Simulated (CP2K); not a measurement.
Chloroketene has these distinct C atoms: C2 (bonded to C and O) and C3 (bonded to C, Cl and H).

```xyz
5

O     1.9988   -0.1763   -0.2665
C     0.8469   -0.0095   -0.0922
C    -0.4481    0.1777    0.1014
Cl   -1.5613   -1.1264   -0.1798
H    -0.8363    1.1346    0.4371
```

Their partial C K spectra (CP2K XAS_TDP, all-electron GAPW, PBEh(45%), aug-pc-2, TDA, GW2X-corrected core level, no relativity) are given in random order, each times the number of alike atoms.

Gaussian full width 0.5 eV, oscillator strength per eV, alike atoms added, rows of zeros left out:

| E (eV) | curve 1 | curve 2 |
| --- | --- | --- |
| 286.25 | 0.005 | 0.000 |
| 286.50 | 0.021 | 0.000 |
| 286.75 | 0.023 | 0.000 |
| 287.00 | 0.006 | 0.002 |
| 287.25 | 0.000 | 0.033 |
| 287.50 | 0.000 | 0.120 |
| 287.75 | 0.000 | 0.110 |
| 288.00 | 0.000 | 0.025 |
| 288.25 | 0.009 | 0.001 |
| 288.50 | 0.050 | 0.000 |
| 288.75 | 0.075 | 0.000 |
| 289.00 | 0.031 | 0.000 |
| 289.25 | 0.018 | 0.000 |
| 289.50 | 0.022 | 0.000 |
| 289.75 | 0.008 | 0.000 |
| 290.00 | 0.003 | 0.000 |
| 290.25 | 0.020 | 0.001 |
| 290.50 | 0.042 | 0.014 |
| 290.75 | 0.028 | 0.087 |
| 291.00 | 0.031 | 0.133 |
| 291.25 | 0.032 | 0.052 |
| 291.50 | 0.016 | 0.005 |
| 291.75 | 0.010 | 0.000 |
| 292.00 | 0.004 | 0.000 |
| 292.25 | 0.009 | 0.000 |
| 292.50 | 0.025 | 0.000 |
| 292.75 | 0.028 | 0.000 |
| 293.00 | 0.029 | 0.001 |
| 293.25 | 0.024 | 0.001 |
| 293.50 | 0.007 | 0.001 |
| 293.75 | 0.001 | 0.000 |
| 294.00 | 0.006 | 0.000 |
| 294.25 | 0.017 | 0.001 |
| 294.50 | 0.015 | 0.005 |
| 294.75 | 0.008 | 0.008 |
| 295.00 | 0.014 | 0.006 |
| 295.25 | 0.029 | 0.004 |
| 295.50 | 0.024 | 0.002 |
| 295.75 | 0.012 | 0.001 |
| 296.00 | 0.007 | 0.003 |
| 296.25 | 0.006 | 0.005 |
| 296.50 | 0.013 | 0.005 |
| 296.75 | 0.018 | 0.002 |
| 297.00 | 0.015 | 0.001 |

Which curve belongs to which atom?

Curve 1: C3 (bonded to C, Cl and H), leading line at 288.70 eV (f = 0.041 an atom), ionisation energy 292.49 eV, term value 3.79 eV. Curve 2: C2 (bonded to C and O), leading line at 287.61 eV (f = 0.073 an atom), ionisation energy 295.91 eV, term value 8.30 eV. The leading line of an atom is its first one with 35 % of the strongest within 2.5 eV of its lowest line over the strength cut. A line lies at the core ionisation energy, which rises as an atom loses charge to its neighbours or to a π system, less the term value, which is large for a low π* or σ* orbital with weight on that atom.

The run (CP2K, core-level spectrum, PBEh(45%), all-electron, C2HClO, 5 atoms, basis aug-pc-2) took 49 s on 2 threads of Arm Neoverse V1, shared host.

[Banner, clock and machine lines of the logs are left out without a mark of their own.]

[Logs are printed without paths, hosts, clocks, repeated set-up lines and the standing remarks that a program may print on its own settings, such as how far it seeks lower states.]

[Hosts, paths, dates, database ids (printed as entryN), source tags and the programs' standing remarks are cut or masked in the printed files.]
